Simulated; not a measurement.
# Current across vacuum gaps: Be(0001) / 3.5 Å vacuum / Be(0001) and others, part 2 of 2

The current across several gaps between the same faces, first Be(0001) / 3.5 Å vacuum / Be(0001).

unnamed code; plane-wave DFT, LDA, PAW files; density and current solved under bias between two reservoirs (Landauer), atoms on ideal sites.

So far, voltage drop at 0.25 V (V): step 2 (the sweep at 3.5 Å) 0.195; step 3 (another cell, gap 4.5 A, plane to plane) 0.235.

### Step 4. Gap of 5.5 Å, plane to plane

The electrodes are moved to 5.5 Å; the physical settings stay.

The cell differs from the one that the last finished run ended in (c 65.083 → 66.083 Å).

The input, input.yaml:

```yaml
crystal:
  lattice:
    - [2.2866, 0.0, 0.0]
    - [-1.1433, 1.9802536883, 0.0]
    - [0.0, 0.0, 66.0829]
  atoms:
    - { symbol: Be, position: [0.3333333333, 0.6666666667, 0.1059275546] }
    - { symbol: Be, position: [0.6666666667, 0.3333333333, 0.1330397122] }
    - { symbol: Be, position: [0.3333333333, 0.6666666667, 0.1601518698] }
    - { symbol: Be, position: [0.6666666667, 0.3333333333, 0.1872640275] }
    - { symbol: Be, position: [0.3333333333, 0.6666666667, 0.2143761851] }
    - { symbol: Be, position: [0.6666666667, 0.3333333333, 0.2414883427] }
    - { symbol: Be, position: [0.3333333333, 0.6666666667, 0.2686005003] }
    - { symbol: Be, position: [0.6666666667, 0.3333333333, 0.2957126579] }
    - { symbol: Be, position: [0.3333333333, 0.6666666667, 0.3228248155] }
    - { symbol: Be, position: [0.6666666667, 0.3333333333, 0.3499369731] }
    - { symbol: Be, position: [0.3333333333, 0.6666666667, 0.3770491307] }
    - { symbol: Be, position: [0.6666666667, 0.3333333333, 0.4041612883] }
    - { symbol: Be, position: [0.3333333333, 0.6666666667, 0.4312734459] }
    - { symbol: Be, position: [0.6666666667, 0.3333333333, 0.4583856035] }
    - { symbol: Be, position: [0.6666666667, 0.3333333333, 0.5416143965] }
    - { symbol: Be, position: [0.3333333333, 0.6666666667, 0.5687265541] }
    - { symbol: Be, position: [0.6666666667, 0.3333333333, 0.5958387117] }
    - { symbol: Be, position: [0.3333333333, 0.6666666667, 0.6229508693] }
    - { symbol: Be, position: [0.6666666667, 0.3333333333, 0.6500630269] }
    - { symbol: Be, position: [0.3333333333, 0.6666666667, 0.6771751845] }
    - { symbol: Be, position: [0.6666666667, 0.3333333333, 0.7042873421] }
    - { symbol: Be, position: [0.3333333333, 0.6666666667, 0.7313994997] }
    - { symbol: Be, position: [0.6666666667, 0.3333333333, 0.7585116573] }
    - { symbol: Be, position: [0.3333333333, 0.6666666667, 0.7856238149] }
    - { symbol: Be, position: [0.6666666667, 0.3333333333, 0.8127359725] }
    - { symbol: Be, position: [0.3333333333, 0.6666666667, 0.8398481302] }
    - { symbol: Be, position: [0.6666666667, 0.3333333333, 0.8669602878] }
    - { symbol: Be, position: [0.3333333333, 0.6666666667, 0.8940724454] }
kpoints:
  mp_grid: { grid: [10, 10, 1] }
hamiltonian:
  xc: lda
scf:
  occupations: { method: fermi_dirac, width: 0.1 }
  max_iter: 80
output:
  current_voltage:
    leads: [[6, 8], [20, 22]]
    bias: [0.25, 0.5, 1.0]
    kmesh: [22, 22]
    de: 0.036
    electrode_ends: [13, 14]
  write_potential: true
  write_density: true
  volumetric_format: npy
```

Started as:

```bash
$ dft run input.yaml --threads 8 --pin off --max-ram 14336MiB --backend cpu --events-out ev --progress --plain --runs-dir out
```

Numbers of over 12 decimals in the logs are rounded to 6 here.

Log:

```text
[...]
Crystal: 28 atoms, lattice volume = 299.227 Å³
Basis set: ecut = 420 eV, 5825 PW (Γ)
Bands: 56, of which v1, the nominal top of the filled ones, is band 28 counted from 1 (27 counted from 0)
Symmetry: 12 space group operations
[...]
k-points: 14 of 100 (time reversal used)
[...]
k-point 13: bands = [... 24 lower, 4.1462, 4.1463, 4.2040, 4.2040, 4.3589, 4.3589, 4.5032, 4.5037, ... 24 higher]
--- Current–voltage curve ---
[...]
electrodes : end at 30.29 and 35.79 Å
  density    : 77 bands, filled at a thermal energy of 1.000e-1 eV; current at 300 K
[...]
+0.25     1.3441e-9          9.1506e-10            1.3438e-9      1.6254e-14     +0.247           1.95e-3           86.5   8
[...]
At 0 V the conductance is 7.5409e-9 S, 1.6654e11 S/m².
[key lines of the parts left out:]
SCF converged after 7 iterations
Free energy (F): -2467.605913 eV
Fermi energy:    4.361239 eV
```

Run time: 46 s. Hardware: 8 threads of Arm Neoverse V2, shared host; peak memory 1.2 GiB.

Numbers from this step:

| Item | Value |
| --- | --- |
| free energy | -2467.6059 eV |
| energy at zero smearing | -2467.5172 eV |
| Fermi energy | 4.361 eV |
| conductance at 0 V | 1.67e11 S/m² |
| conductance at 0 V per cell | 9.73e-5 G₀ |
| current at 0.25 V | 1.34e-9 A |
| voltage drop at 0.25 V | 0.2470 V |
| current at 0.5 V | 1.98e-9 A |
| voltage drop at 0.5 V | 0.4968 V |
| current at 1 V | 4.01e-9 A |
| voltage drop at 1 V | 0.9950 V |
| I/V at the lowest positive bias, per cell | 6.94e-5 G₀ |

Cell area 4.528 Å². The current through one cell, I by bias:

```csv
bias (V),"current through one cell, I (nA)"
0.000,0
0.250,1.34
0.500,1.98
1.000,4.01
```

I/V at 0.25 V is 6.94e-5 G0 per cell, against 0.001474 at 4.5 Å. The conductance at 0 V is 1.4 times that: the 0 V transmission averaged over ±0.125 eV is 1.0e-4; the step from there to 6.9e-5 is the change of the transmission under bias.

### Step 5. The sweep at 6.5 Å, gap 6.5 A, plane to plane

The electrodes are moved to 6.5 Å; the physical settings stay.

The cell differs from the one that the last finished run ended in (c 66.083 → 67.083 Å).

The input, input.yaml:

```yaml
crystal:
  lattice:
    - [2.2866, 0.0, 0.0]
    - [-1.1433, 1.9802536883, 0.0]
    - [0.0, 0.0, 67.0829]
  atoms:
    - { symbol: Be, position: [0.3333333333, 0.6666666667, 0.1043485001] }
    - { symbol: Be, position: [0.6666666667, 0.3333333333, 0.1310564988] }
    - { symbol: Be, position: [0.3333333333, 0.6666666667, 0.1577644974] }
    - { symbol: Be, position: [0.6666666667, 0.3333333333, 0.184472496] }
    - { symbol: Be, position: [0.3333333333, 0.6666666667, 0.2111804946] }
    - { symbol: Be, position: [0.6666666667, 0.3333333333, 0.2378884932] }
    - { symbol: Be, position: [0.3333333333, 0.6666666667, 0.2645964918] }
    - { symbol: Be, position: [0.6666666667, 0.3333333333, 0.2913044904] }
    - { symbol: Be, position: [0.3333333333, 0.6666666667, 0.318012489] }
    - { symbol: Be, position: [0.6666666667, 0.3333333333, 0.3447204876] }
    - { symbol: Be, position: [0.3333333333, 0.6666666667, 0.3714284862] }
    - { symbol: Be, position: [0.6666666667, 0.3333333333, 0.3981364849] }
    - { symbol: Be, position: [0.3333333333, 0.6666666667, 0.4248444835] }
    - { symbol: Be, position: [0.6666666667, 0.3333333333, 0.4515524821] }
    - { symbol: Be, position: [0.6666666667, 0.3333333333, 0.5484475179] }
    - { symbol: Be, position: [0.3333333333, 0.6666666667, 0.5751555165] }
    - { symbol: Be, position: [0.6666666667, 0.3333333333, 0.6018635151] }
    - { symbol: Be, position: [0.3333333333, 0.6666666667, 0.6285715138] }
    - { symbol: Be, position: [0.6666666667, 0.3333333333, 0.6552795124] }
    - { symbol: Be, position: [0.3333333333, 0.6666666667, 0.681987511] }
    - { symbol: Be, position: [0.6666666667, 0.3333333333, 0.7086955096] }
    - { symbol: Be, position: [0.3333333333, 0.6666666667, 0.7354035082] }
    - { symbol: Be, position: [0.6666666667, 0.3333333333, 0.7621115068] }
    - { symbol: Be, position: [0.3333333333, 0.6666666667, 0.7888195054] }
    - { symbol: Be, position: [0.6666666667, 0.3333333333, 0.815527504] }
    - { symbol: Be, position: [0.3333333333, 0.6666666667, 0.8422355026] }
    - { symbol: Be, position: [0.6666666667, 0.3333333333, 0.8689435012] }
    - { symbol: Be, position: [0.3333333333, 0.6666666667, 0.8956514999] }
kpoints:
  mp_grid: { grid: [10, 10, 1] }
hamiltonian:
  xc: lda
scf:
  occupations: { method: fermi_dirac, width: 0.1 }
  max_iter: 80
output:
  current_voltage:
    leads: [[6, 8], [20, 22]]
    bias: [0.25, 0.5, 1.0]
    kmesh: [22, 22]
    de: 0.036
    electrode_ends: [13, 14]
  write_potential: true
  write_density: true
  volumetric_format: npy
```

Log:

```text
[...]
Crystal: 28 atoms, lattice volume = 303.755 Å³
Basis set: ecut = 420 eV, 5913 PW (Γ)
Bands: 56, of which v1, the nominal top of the filled ones, is band 28 counted from 1 (27 counted from 0)
Symmetry: 12 space group operations
[...]
k-points: 14 of 100 (time reversal used)
[...]
density    : 77 bands, filled at a thermal energy of 1.000e-1 eV; current at 300 K
[...]
+0.25    5.8045e-11          3.5449e-11           5.8040e-11      1.3566e-13     +0.249           1.65e-3           86.8   7
      +0.5    8.3602e-11          7.3424e-11           8.3389e-11      4.7760e-14     +0.498           3.33e-3           87.0   4
        +1    1.8236e-10          1.4620e-10           1.8182e-10      3.0407e-14     +0.995           6.67e-3           87.4   7
  At 0 V the conductance is 3.3332e-10 S, 7.3613e9 S/m².
[key lines of the parts left out:]
SCF converged after 7 iterations
Free energy (F): -2467.601062 eV
Fermi energy:    4.214365 eV
```

It took 42 s on 8 threads; peak memory 1.3 GiB; 4.8 min of CPU time.

Numbers from this step:

* free energy: -2467.6011 eV
* energy at zero smearing: -2467.5126 eV
* Fermi energy: 4.214 eV
* conductance at 0 V: 7.36e9 S/m²
* conductance at 0 V per cell: 4.30e-6 G₀
* current at 0.25 V: 5.80e-11 A
* voltage drop at 0.25 V: 0.2488 V
* current at 0.5 V: 8.36e-11 A
* voltage drop at 0.5 V: 0.4976 V
* current at 1 V: 1.82e-10 A
* voltage drop at 1 V: 0.9954 V
* I/V at the lowest positive bias, per cell: 3.00e-6 G₀

Cell area 4.528 Å². Table of current through one cell, I by bias:

```csv
bias (V),"current through one cell, I (pA)"
0.000,0
0.250,58.0
0.500,83.6
1.000,182
```

I/V at 0.25 V is 3.00e-6 G0 per cell, against 6.94e-5 at 5.5 Å. The conductance at 0 V is 1.4 times that: the 0 V transmission averaged over ±0.125 eV is 4.5e-6; the step from there to 3.0e-6 is the change of the transmission under bias.

By hand for the two widest gaps: β = ln(6.9e-5/3.0e-6) / (6.5 − 5.5) Å = 3.14 Å⁻¹, and ħ²β²/8m = 0.9525 eV Å² × β² = 9.40 eV.

### Step 6. The ladder

Times are for 8 threads of Arm Neoverse V2, shared host. The runs compared:

```csv
no.,"gap (A, plane to plane)","I/V at the lowest positive bias, per cell (G₀)",current at 0.25 V (A),current at 0.5 V (A),time,memory (GiB)
1,3.5,0.02709,5.25e-7,8.47e-7,49 s,1.3
2,4.5,0.001474,2.85e-8,4.31e-8,47 s,1.2
3,5.5,6.94e-5,1.34e-9,1.98e-9,46 s,1.2
4,6.5,3.00e-6,5.80e-11,8.36e-11,42 s,1.3
```

The runs together. The transmission per spin at 0 V, zone mean by energy, zero at the Fermi level:

```csv
energy (eV),3.5,4.5,5.5,6.5
-0.288,0.0412,0.00214,1.0e-4,4.2e-6
-0.252,0.0439,0.00233,1.1e-4,4.6e-6
-0.216,0.0478,0.00266,1.2e-4,5.2e-6
-0.180,0.0537,0.00331,1.5e-4,6.3e-6
-0.144,0.0575,0.00604,2.7e-4,1.1e-5
-0.108,0.0354,0.00217,1.1e-4,4.9e-6
-0.072,0.0358,0.00235,1.2e-4,5.4e-6
-0.036,0.0310,0.00172,8.5e-5,3.7e-6
0.000,0.0316,0.00180,8.9e-5,4.0e-6
0.036,0.0319,0.00190,9.5e-5,4.2e-6
0.072,0.0319,0.00202,1.0e-4,4.5e-6
0.108,0.0322,0.00221,1.1e-4,5.1e-6
0.144,0.0300,0.00231,1.2e-4,5.4e-6
0.180,0.0227,0.00104,4.9e-5,2.1e-6
0.216,0.0236,0.00107,5.0e-5,2.1e-6
0.252,0.0246,0.00110,5.1e-5,2.2e-6
0.288,0.0258,0.00113,5.2e-5,2.2e-6
```

### Step 7. Outcome

| Item | Value |
| --- | --- |
| I/V at 0.25 V, gap 3.5 Å | 0.02709 G0 per cell |
| I/V at 0.25 V, gap 4.5 Å | 0.001474 G0 per cell |
| I/V at 0.25 V, gap 5.5 Å | 6.94e-5 G0 per cell |
| I/V at 0.25 V, gap 6.5 Å | 3.00e-6 G0 per cell |
| decay constant β over all gaps | 3.04 Å⁻¹ |
| decay constant β between the two widest gaps | 3.14 Å⁻¹ |
| apparent barrier ħ²β²/8m from the widest gaps | 9.40 eV |

**Reading.** Between the two widest gaps the current (at 0.25 V) falls by a factor of 23 per ångström (β = 3.1 Å⁻¹), an apparent barrier of 9.4 eV. The gaps are counted from plane to plane of nuclei. Over all gaps β is 3.0 Å⁻¹. That is more than any work function: where a lead has no states near the zone centre at the Fermi level, the current comes from states with a large wavevector along the surface, which adds ħ²k²/2m to the barrier. The conductance at 0 V is 1.3 times I/V at 4.5 Å, 1.4 times I/V at 5.5 Å and 1.4 times I/V at 6.5 Å. At 6.5 Å the 0 V transmission averaged over ±0.125 eV is 4.5e-6; the step from there to 3.0e-6 is the change of the transmission under bias. The decay is taken from the current. At 1 V the share of the bias that falls between the cuts in the two leads rises from 88 % at 3.5 Å to 99.5 % at 6.5 Å. On every other k-point the current at 6.5 Å differs by up to 39 % (at 0.25 V), so the mesh isn't converged.

[Logs are printed without paths, hosts, clocks, repeated set-up lines and the standing remarks that a program may print on its own settings, such as how far it seeks lower states.]

[Hosts, paths, dates, database ids (printed as entryN), source tags and the programs' standing remarks are cut or masked in the printed files.]
